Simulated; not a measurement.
# 1T-NbSTe bilayer (like faces together) in a perpendicular field, part 2 of 3

Wanted: the out-of-plane response of the 1T-NbSTe bilayer (like faces together). A positive field points along +c.

Plane-wave DFT, PBEsol-D3(BJ), built-in PAW.

So far. Step 2 (Relaxation): The lattice constant a goes from 3.724 to 3.413 Å.

## 3. Single point, field 0, start network

A sawtooth potential applies the field, turning back in the middle of the vacuum. With the dipole correction the typed value is the field outside the slab. The induced dipole is small, so the SCF threshold is tight.

The cell differs from the one that the last finished run ended in (c 50.048 → 27.388 Å).

The input, input.yaml:

```yaml
crystal:
  lattice:
    - [3.4134579544, 0.0, 0.0]
    - [-1.7067289772, 2.9561413033, 0.0]
    - [0.0, 0.0, 27.3877493093]
  atoms:
    - { symbol: Te, position: [0.6666666667, 0.3333333333, 0.3286140784] }
    - { symbol: Nb, position: [0.0, 0.0, 0.400440596] }
    - { symbol: S, position: [0.3333333333, 0.6666666667, 0.4528488941] }
    - { symbol: Te, position: [0.0, 0.0, 0.6713859216] }
    - { symbol: Nb, position: [0.3333333333, 0.6666666667, 0.5996204576] }
    - { symbol: S, position: [0.6666666667, 0.3333333333, 0.5470407052] }
kpoints:
  mp_grid: { grid: [12, 12, 1] }
  band_path:
    path: [[0, 0, 0], [0.5, 0, 0], [0.33333333, 0.33333333, 0], [0, 0, 0]]
    npoints: 16
hamiltonian:
  xc: pbesol
  dispersion: d3bj
scf:
  occupations: { method: fermi_dirac, width: 0.05 }
  convergence: { dr2_threshold: 1.0e-10 }
efield:
  axis: 3
  dipole_correction: true
  ramp_position: 0.97
  ramp_width: 0.06
  amplitude: 0
output:
  dos: { projected: true, e_range: [-6, 5] }
  bader: true
  write_potential: true
  write_density: true
  volumetric_format: npy
  elf: true
```

The run is started by

```bash
> dft run input.yaml --threads 4 --pin off --max-ram 6144MiB --backend cpu --events-out ev --progress --plain --runs-dir out
```

Numbers of over 12 decimals in the logs are rounded to 6 here.

Output:

```text
[...]
Crystal: 6 atoms, lattice volume = 276.361 Å³
Basis set: ecut = 420 eV, 5395 PW (Γ)
Bands: 42, of which v1, the nominal top of the filled ones, is band 35 counted from 1 (34 counted from 0)
Symmetry: 6 space group operations
[...]
k-points: 19 of 144 (time reversal used)
[...]
SCF iter   1: F=—  HF=-24570.385415 eV  |F-HF|=—  |Δ(HF+E_count)|=         —  Δρ=5.66e-3  dr2=1.03e0  ethr=1.77e-3  p=-0.004 e·Å  D=-2.48e-3 V/Å  ΔV_dip=0.07 eV  dr2_dipole=6.75e-2  V_vac-E_F(+/−)=4.20/4.14 eV  ⟨swp⟩=8.6  Hψ=3606  notcnv=0  defer=1
efield: sawtooth ramp at fractional position 0.9700 (set: `efield.ramp_position`, or a place that a band, a saddle search or an elastic batch's reference lends), width 0.0600; the density the first Hamiltonian is built on has a dipole p = -0.004 e·Å; the dipole correction subtracts the counter field D = -2.48e-3 V/Å, which shifts the + side's vacuum level by +0.07 eV against the − side's; the planar-averaged density in the ramp window peaks in size at 1.9e-5 e/Å³
[...]
SCF iter   2: F=—  HF=-24570.322309 eV  |F-HF|=—  |Δ(HF+E_count)|=   6.31e-2  Δρ=2.23e-3  dr2=4.21e-2  ethr=1.46e-3  p=-0.001 e·Å  D=-8.62e-4 V/Å  ΔV_dip=0.02 eV  dr2_dipole=1.15e-5  V_vac-E_F(+/−)=4.32/4.29 eV  ⟨swp⟩=2.2  Hψ=1058  notcnv=0  defer=11
[...]
SCF iter  12: F=-24570.318606 eV  HF=-24570.318606 eV  |F-HF|=5.09e-11  |Δ(HF+E_count)|=  2.18e-11  Δρ=2.88e-8  dr2=5.73e-12  ethr=1.00e-12  p=-0.001 e·Å  D=-6.06e-4 V/Å  ΔV_dip=0.02 eV  dr2_dipole=1.63e-12  V_vac-E_F(+/−)=4.38/4.37 eV  ⟨swp⟩=2.0  Hψ=1497  notcnv=0
SCF 1 converged in 12 iterations: F = -24570.318606 eV  dr2 = 5.73e-12
[...]
NSCF: frozen V_eff on 49 k-points
efield: sawtooth ramp at fractional position 0.9700 (kept from the solve that this one continues, or follows in the run), width 0.0600; the density the first Hamiltonian is built on has a dipole p = -0.001 e·Å; the dipole correction subtracts the counter field D = -6.06e-4 V/Å, which shifts the + side's vacuum level by +0.02 eV against the − side's; the planar-averaged density in the ramp window peaks in size at 2.9e-6 e/Å³
[...]
SCF converged after 12 iterations
Free energy (F): -24570.318606 eV
[...]
Internal energy: -24570.271497 eV  (E = F + TS)
E sigma→0 (E₀):  -24570.295052 eV
Entropy (-TS):   -0.047109 eV (-7.852 meV/atom)
Fermi energy:    3.282171 eV
Dipole field:    D = -0.000608 V/Å  (p = -0.000928 e·Å, saw-weighted, corrected)
Work function:   Φ+ = 4.3826 eV   Φ− = 4.3660 eV
Levels:          The Fermi level and band energies are counted from a zero that moves with the ramp; work functions are not
[...]
--- Band table (eV; the first three rows and the last of 19) ---
  k-point 0: bands = [... 31 lower, 3.3698, 3.3698, 3.4000, 3.4000, 4.2889, 4.2889, 4.3883, 4.4476, ... 3 higher]
  k-point 1: bands = [... 31 lower, 2.8802, 3.0915, 3.1631, 3.2865, 3.7435, 4.4361, 4.5479, 4.6897, ... 3 higher]
  k-point 2: bands = [... 31 lower, 1.7263, 2.7343, 2.8010, 3.2009, 3.3847, 4.3909, 4.7928, 4.8590, ... 3 higher]
  k-point 18: bands = [... 31 lower, 0.4124, 0.4241, 0.6066, 4.0552, 4.0783, 4.5195, 4.5662, 4.7281, ... 3 higher]
--- Bader charges: 6 sites ---
  site symbol  charge [e]  shift [e]
     0     Te     -0.4819     0.0003
     1     Nb      1.3281     0.0015
     2      S     -0.8454     0.0011
     3     Te     -0.4835     0.0003
     4     Nb      1.3296     0.0014
     5      S     -0.8469     0.0011
  estimated error of the sums over rays = 6.3e-4 e
```

Wall time 22 s (4 threads of Arm Neoverse V2, shared host); peak memory 0.81 GiB; 84 s of CPU time.

The column dr2 measures how far the density is from self-consistency, as an energy; F and HF (Harris–Foulkes) agree once it is small.

Numbers from this step:

* energy at zero smearing: -24570.2951 eV
* work function, upper face: 4.383 eV
* dipole along the normal: -9.28e-4 e·Å

Running mean over a fixed 2.7 Å (it still follows the layers) of the planar mean; the ramp of the sawtooth is left out. Electron's electrostatic potential energy less the Fermi level against z:

```tsv
z (Å)	electron's electrostatic potential energy less the Fermi level (eV)
4	4.37
5	4.36
6	4.28
7	2.93
8	0.574
9	-2.66
10	-7.49
11	-9.79
12	-8.32
13	-2.01
14	-1.42
15	-5.47
16	-9.98
17	-8.73
18	-4.59
19	-0.675
20	1.83
21	4.12
22	4.37
23	4.38
24	4.38
```

The density of states has structure finer than the step of the table below, so its rows give means over 0.2 eV, whole bins alone (the curve runs from -6 to 1.99 eV). Peaks (eV: height): -5.01: 10.3, -4.87: 10.1, -3.99: 13.6, -3.41: 9.80, -3.22: 15.5, 0.07: 9.89, 1.14: 11.1.

Table of density of states by energy, zero at the Fermi level; means over each step:

```tsv
energy (eV)	density of states (states/eV a cell)
-5.8	2.24
-5.6	3.11
-5.4	5.90
-5.2	1.88
-5.0	5.86
-4.8	7.54
-4.6	3.74
-4.4	3.11
-4.2	2.16
-4.0	6.56
-3.8	5.33
-3.6	6.01
-3.4	8.60
-3.2	8.99
-3.0	3.68
-2.8	2.77
-2.6	4.85
-2.4	8.39
-2.2	5.70
-2.0	3.99
-1.8	2.43
-1.6	2.33
-1.4	2.27
-1.2	2.26
-1.0	2.41
-0.8	2.18
-0.6	2.62
-0.4	3.11
-0.2	4.30
0.0	7.09
0.2	2.95
0.4	2.03
0.6	0.908
0.8	0.195
1.0	3.94
1.2	7.82
1.4	4.19
1.6	3.56
1.8	5.26
```

Projected DOS per atom over height of the atomic layer and energy from the Fermi level. Layers: Te Nb S S Nb Te from below.

Ten even steps from '_' (0.03 states/eV) to '@' (1.99 states/eV), each cell a mean:
```
::@@....%%::
::++....++::
==@@....@@--
____________
__--____--__
::%%::::@@::
..==....==::
..::____::..
..::____::..
::::____::::
--........--
##::====::##
##----==--%%
::::::--::::
--%%@@@@##::
--++****++==
----**++==--
--::..::::::
++--====--++
--::----::--
..--**++--..
............
```
Columns: height of the atomic layer (Å) from 9 to 18.4 (not evenly spaced); rows upwards: energy from the Fermi level (eV) from -5.96 to 1.96.

Electronic bands along the path, in eV, zero at the Fermi level:

```tsv
point	band 31	band 32	band 33	band 34	band 35	band 36	band 37	band 38
Γ	-0.03	0.09	0.09	0.12	0.12	1.01	1.01	1.11
halfway	-2.10	-1.97	-0.73	-0.67	-0.44	-0.34	1.09	1.30
M	-2.50	-2.37	-0.98	-0.84	-0.78	-0.62	2.07	2.09
halfway	-2.74	-2.66	-2.46	-2.27	0.04	0.16	1.67	1.69
K	-3.18	-2.87	-2.86	-2.68	0.77	0.80	1.24	1.28
halfway	-2.16	-2.12	-1.67	-1.59	-0.08	0.08	0.89	1.12
Γ	-0.03	0.09	0.09	0.12	0.12	1.01	1.01	1.11
```

Electrostatic potential energy in the ca plane at fractional y = 0.000, with atoms of Nb and Te within 0.2 Å of it. With pseudopotentials it is smooth inside the atoms' cores, unlike the true potential.

Ten even steps from '0' (-39 eV) to '9' (8 eV), each cell a mean:
```
87200016899999999999985799858999999999999999
88510158999999999998886566579999999999999999
88876678899999998887788766789999999999999999
78888888889999888776678888999999999999999999
68999988889999877765678999999999999999999999
78887888889999988877788888899999999999999999
88742468999999999988887544589999999999999999
87300027999999999999985699658999999999999999
87100016899999999999985899958999999999999999
```
Columns run along c (16.0 Å, from fractional 0.34 to 0.93 of the cell; values clipped at the 3rd and 97th percentile), rows up along a (3.4 Å). Atoms in or near the plane, at fractional coordinates: Nb at (0.40, 0.00), Te at (0.67, 0.00).

Valence density in the ca plane at fractional y = 0.000, with atoms of Nb and Te within 0.2 Å of it. It is the smooth field of the valence electrons, not physical close to the nuclei.

Ten steps, logarithmic in the rise over the least value, from '0' (0.0 e/Å³) to '9' (5.0 e/Å³), each cell a mean:
```
00000000000000000122334799974321001112222346
00000000000000001223334688864321111223333345
00000000000000001234444445444432112344444344
00000000000000012345544333344443223455555433
00000000000000012345544333345543223455555443
00000000000000001344444334444443223444444434
00000000000000001233444567654332112233333344
00000000000000001122334799974321101122223345
00000000000000000112235899984221000111222346
```
Columns run along c (16.0 Å, from fractional 0.07 to 0.66 of the cell), rows up along a (3.4 Å). Atoms in or near the plane, at fractional coordinates: Nb at (0.40, 0.00).

ELF in the ca plane at fractional y = 0.000, with atoms of Nb and Te within 0.2 Å of it. It is the smooth field of the valence electrons, not physical close to the nuclei.

Ten even steps from '0' (0.00) to '9' (0.83), each cell a mean:
```
22686872110000001123565200379985200000000000
53378742432001233222356534689863100000000000
65322236774113676421136666787521000000000000
66522368986115998522223554432100000000000000
67533478996216999522213443210000000000000000
66421247885115888422125666654210000000000000
64246424653002455321246655688742000000000000
32588862221000111222466411479974100000000000
22672682110000000123565200279985200000000000
```
Columns run along c (16.0 Å, from fractional 0.34 to 0.93 of the cell), rows up along a (3.4 Å). Atoms in or near the plane, at fractional coordinates: Nb at (0.40, 0.00), Te at (0.67, 0.00).

The work function of the upper face is 4.38 eV.

## 4. Single point, field 0.05 V/Å

Edit input.yaml of step 3 so:

```diff
@@ -28,6 +28,4 @@
   ramp_width: 0.06
-  amplitude: 0
+  amplitude: 0.05
 output:
-  dos: { projected: true, e_range: [-6, 5] }
-  bader: true
   write_potential: true
@@ -35,2 +33 @@
   volumetric_format: npy
-  elf: true
```

Output:

```text
[...]
Crystal: 6 atoms, lattice volume = 276.361 Å³
Basis set: ecut = 420 eV, 5395 PW (Γ)
Bands: 42, of which v1, the nominal top of the filled ones, is band 35 counted from 1 (34 counted from 0)
Symmetry: 6 space group operations
[...]
k-points: 19 of 144 (time reversal used)
[...]
k-point 0: bands = [... 31 lower, 3.3698, 3.3698, 3.3998, 3.3998, 4.2888, 4.2888, 4.3882, 4.4475, ... 3 higher]
  k-point 1: bands = [... 31 lower, 2.8801, 3.0913, 3.1630, 3.2864, 3.7434, 4.4360, 4.5477, 4.6896, ... 3 higher]
  k-point 2: bands = [... 31 lower, 1.7270, 2.7340, 2.8010, 3.2009, 3.3846, 4.3905, 4.7928, 4.8588, ... 3 higher]
  k-point 18: bands = [... 31 lower, 0.4080, 0.4284, 0.6067, 4.0572, 4.0759, 4.5207, 4.5649, 4.7279, ... 3 higher]
[key lines of the parts left out:]
SCF converged after 12 iterations
Free energy (F): -24570.319407 eV
Fermi energy:    3.282098 eV
Dipole field:    D = 0.021583 V/Å  (p = 0.032963 e·Å, saw-weighted, corrected)
```

Wall time 14 s (4 threads); peak memory 0.72 GiB; 53 s of CPU time.

The dipole is 0.0330 e·Å.

## 5. Atoms held, field -0.05 V/Å

Edit input.yaml of step 4 so:

```diff
@@ -28,3 +28,3 @@
   ramp_width: 0.06
-  amplitude: 0.05
+  amplitude: -0.05
 output:
```

Output:

```text
[...]
Crystal: 6 atoms, lattice volume = 276.361 Å³
Basis set: ecut = 420 eV, 5395 PW (Γ)
Bands: 42, of which v1, the nominal top of the filled ones, is band 35 counted from 1 (34 counted from 0)
Symmetry: 6 space group operations
[...]
k-points: 19 of 144 (time reversal used)
[...]
k-point 0: bands = [... 31 lower, 3.3696, 3.3696, 3.4000, 3.4000, 4.2888, 4.2888, 4.3883, 4.4474, ... 3 higher]
  k-point 1: bands = [... 31 lower, 2.8801, 3.0914, 3.1629, 3.2863, 3.7434, 4.4360, 4.5478, 4.6896, ... 3 higher]
  k-point 2: bands = [... 31 lower, 1.7256, 2.7343, 2.8007, 3.2007, 3.3846, 4.3910, 4.7925, 4.8589, ... 3 higher]
  k-point 18: bands = [... 31 lower, 0.4166, 0.4195, 0.6063, 4.0529, 4.0805, 4.5181, 4.5674, 4.7281, ... 3 higher]
[key lines of the parts left out:]
SCF converged after 12 iterations
Free energy (F): -24570.319500 eV
Fermi energy:    3.282014 eV
Dipole field:    D = -0.022794 V/Å  (p = -0.034813 e·Å, saw-weighted, corrected)
```

Elapsed: 14 s, on 4 threads; peak memory 0.72 GiB; 53 s of CPU time.

The dipole is -0.0348 e·Å.

## 6. Single point, field 0.1 V/Å

Edit input.yaml of step 5 so:

```diff
@@ -26,5 +26,5 @@
   dipole_correction: true
-  ramp_position: 0.97
-  ramp_width: 0.06
-  amplitude: -0.05
+  ramp_position: 0.9664
+  ramp_width: 0.0672
+  amplitude: 0.1
 output:
```

Output:

```text
[...]
Crystal: 6 atoms, lattice volume = 276.361 Å³
Basis set: ecut = 420 eV, 5395 PW (Γ)
Bands: 42, of which v1, the nominal top of the filled ones, is band 35 counted from 1 (34 counted from 0)
Symmetry: 6 space group operations
[...]
k-points: 19 of 144 (time reversal used)
[...]
k-point 0: bands = [... 31 lower, 3.3695, 3.3695, 3.3994, 3.3994, 4.2884, 4.2884, 4.3878, 4.4472, ... 3 higher]
  k-point 1: bands = [... 31 lower, 2.8798, 3.0909, 3.1627, 3.2861, 3.7430, 4.4356, 4.5473, 4.6893, ... 3 higher]
  k-point 2: bands = [... 31 lower, 1.7276, 2.7335, 2.8009, 3.2007, 3.3842, 4.3898, 4.7926, 4.8585, ... 3 higher]
  k-point 18: bands = [... 31 lower, 0.4034, 0.4325, 0.6066, 4.0591, 4.0732, 4.5217, 4.5633, 4.7274, ... 3 higher]
[key lines of the parts left out:]
SCF converged after 13 iterations
Free energy (F): -24570.321903 eV
Fermi energy:    3.281790 eV
Dipole field:    D = 0.043773 V/Å  (p = 0.066853 e·Å, saw-weighted, corrected)
```

Wall time 14 s (4 threads); peak memory 0.72 GiB; 55 s of CPU time.

The dipole is 0.0669 e·Å.

## 7. Atoms held, field 0.2 V/Å

Edit input.yaml of step 6 so:

```diff
@@ -28,3 +28,3 @@
   ramp_width: 0.0672
-  amplitude: 0.1
+  amplitude: 0.2
 output:
```

Output:

```text
[...]
Crystal: 6 atoms, lattice volume = 276.361 Å³
Basis set: ecut = 420 eV, 5395 PW (Γ)
Bands: 42, of which v1, the nominal top of the filled ones, is band 35 counted from 1 (34 counted from 0)
Symmetry: 6 space group operations
[...]
k-points: 19 of 144 (time reversal used)
[...]
k-point 0: bands = [... 31 lower, 3.3683, 3.3683, 3.3979, 3.3979, 4.2868, 4.2868, 4.3862, 4.4460, ... 3 higher]
  k-point 1: bands = [... 31 lower, 2.8785, 3.0895, 3.1615, 3.2849, 3.7416, 4.4341, 4.5459, 4.6881, ... 3 higher]
  k-point 2: bands = [... 31 lower, 1.7285, 2.7318, 2.7999, 3.1995, 3.3829, 4.3877, 4.7915, 4.8571, ... 3 higher]
  k-point 18: bands = [... 31 lower, 0.3936, 0.4401, 0.6057, 4.0620, 4.0672, 4.5230, 4.5595, 4.7259, ... 3 higher]
[key lines of the parts left out:]
SCF converged after 13 iterations
Free energy (F): -24570.331977 eV
Fermi energy:    3.280470 eV
Dipole field:    D = 0.088160 V/Å  (p = 0.134643 e·Å, saw-weighted, corrected)
```

Wall time 14 s (4 threads); peak memory 0.72 GiB; 55 s of CPU time.

The dipole is 0.135 e·Å.

## 8. Atoms held, field 0.3 V/Å

Edit input.yaml of step 7 so:

```diff
@@ -26,6 +26,8 @@
   dipole_correction: true
-  ramp_position: 0.9664
-  ramp_width: 0.0672
-  amplitude: 0.2
+  ramp_position: 0.9638
+  ramp_width: 0.0724
+  amplitude: 0.3
 output:
+  dos: { projected: true, e_range: [-6, 5] }
+  bader: true
   write_potential: true
@@ -33 +35,2 @@
   volumetric_format: npy
+  elf: true
```

Output:

```text
[...]
Crystal: 6 atoms, lattice volume = 276.361 Å³
Basis set: ecut = 420 eV, 5395 PW (Γ)
Bands: 42, of which v1, the nominal top of the filled ones, is band 35 counted from 1 (34 counted from 0)
Symmetry: 6 space group operations
[...]
k-points: 19 of 144 (time reversal used)
[...]
k-point 18: bands = [... 31 lower, 0.3829, 0.4469, 0.6039, 4.0604, 4.0641, 4.5234, 4.5547, 4.7234, ... 3 higher]
--- Bader charges: 6 sites ---
  site symbol  charge [e]  shift [e]
     0     Te     -0.4978     0.0003
     1     Nb      1.3271     0.0015
     2      S     -0.8457     0.0011
     3     Te     -0.4676     0.0003
     4     Nb      1.3304     0.0014
     5      S     -0.8465     0.0011
  estimated error of the sums over rays = 6.9e-4 e
[key lines of the parts left out:]
SCF converged after 12 iterations
Free energy (F): -24570.348831 eV
Fermi energy:    3.278195 eV
Dipole field:    D = 0.132558 V/Å  (p = 0.202451 e·Å, saw-weighted, corrected)
```

Elapsed: 22 s, on 4 threads; peak memory 0.79 GiB.

The dipole is 0.202 e·Å.

## 9. Response, atoms held

This step: plane-wave DFT, PBEsol-D3(BJ), built-in PAW; response to a field along the normal, atoms held.

The dipoles give the slope, and the difference of two potentials shows where the field is screened.

This step gave:

```yaml
equivalent_conductor_thickness_p_eps_0ae: 12.15 Å
distance_between_the_outer_atoms: 9.388 Å
```

Dipole of the cell against applied field:

```tsv
applied field (V/Å)	dipole of the cell (e·Å)
-0.050	-0.0348
0.000	-9.3e-4
0.050	0.0330
0.100	0.0669
0.200	0.135
0.300	0.202
```

Local field over the applied field, running mean. From the potentials at -0.05 and 0.05 V/Å; running mean over 2.5 Å. Table of local field over applied field by z:

```tsv
z (Å)	local field over applied field
4.5	0.997
5.0	0.991
5.5	0.976
6.0	0.937
6.5	0.852
7.0	0.711
7.5	0.539
8.0	0.363
8.5	0.201
9.0	0.0833
9.5	0.0372
10.0	0.0218
10.5	0.0134
11.0	0.0154
11.5	0.0170
12.0	0.00425
12.5	-0.00642
13.0	-0.00937
13.5	-0.0119
14.0	-0.0116
14.5	-0.00816
15.0	-0.00439
15.5	0.00858
16.0	0.0178
16.5	0.0146
17.0	0.0144
17.5	0.0252
18.0	0.0427
18.5	0.104
19.0	0.235
19.5	0.402
20.0	0.579
20.5	0.747
21.0	0.876
21.5	0.949
22.0	0.981
22.5	0.993
23.0	0.998
```

Electrons, planar mean, per unit field. Table of induced electron density by z:

```tsv
z (Å)	induced electron density (e/Å³ per V/Å)
5	3.8e-5
6	3.0e-4
7	0.00186
8	0.00300
9	6.7e-4
10	-5.3e-4
11	0.00112
12	4.8e-5
13	7.4e-5
14	-5.1e-5
15	-1.0e-4
16	6.1e-5
17	9.1e-4
18	-5.0e-4
19	-0.00117
20	-0.00297
21	-6.5e-4
22	-8.9e-5
23	-1.0e-5
```

By hand: between -0.05 and 0.05 V/Å the dipole changes by 0.06778 e·Å, a slope of 0.6778 e·Å²/V. A perfect conductor of thickness t has p = ε₀AEt, so t = 180.95 × 0.6778 / 10.091 = 12.15 Å (e/ε₀ = 180.95 V·Å, A in Å²).

The induced dipole is that of a conductor 12.15 Å thick.

(Part 2 of 3 ends here.)

[Logs are printed without paths, hosts, clocks, repeated set-up lines and the standing remarks that a program may print on its own settings, such as how far it seeks lower states.]

[Hosts, paths, dates, database ids (printed as entryN), source tags and the programs' standing remarks are cut or masked in the printed files.]

[Maps of the electrostatic potential energy from the program leave out the sawtooth potential of an applied field or a dipole correction, so their vacuum need not be flat; planar profiles and work functions include it.]

[The density of states shown here was stored with 400 of the rows of the run's finer table, so its peaks can read low, often by over a quarter, or be missed, and its means over a window can be off by a tenth or more.]
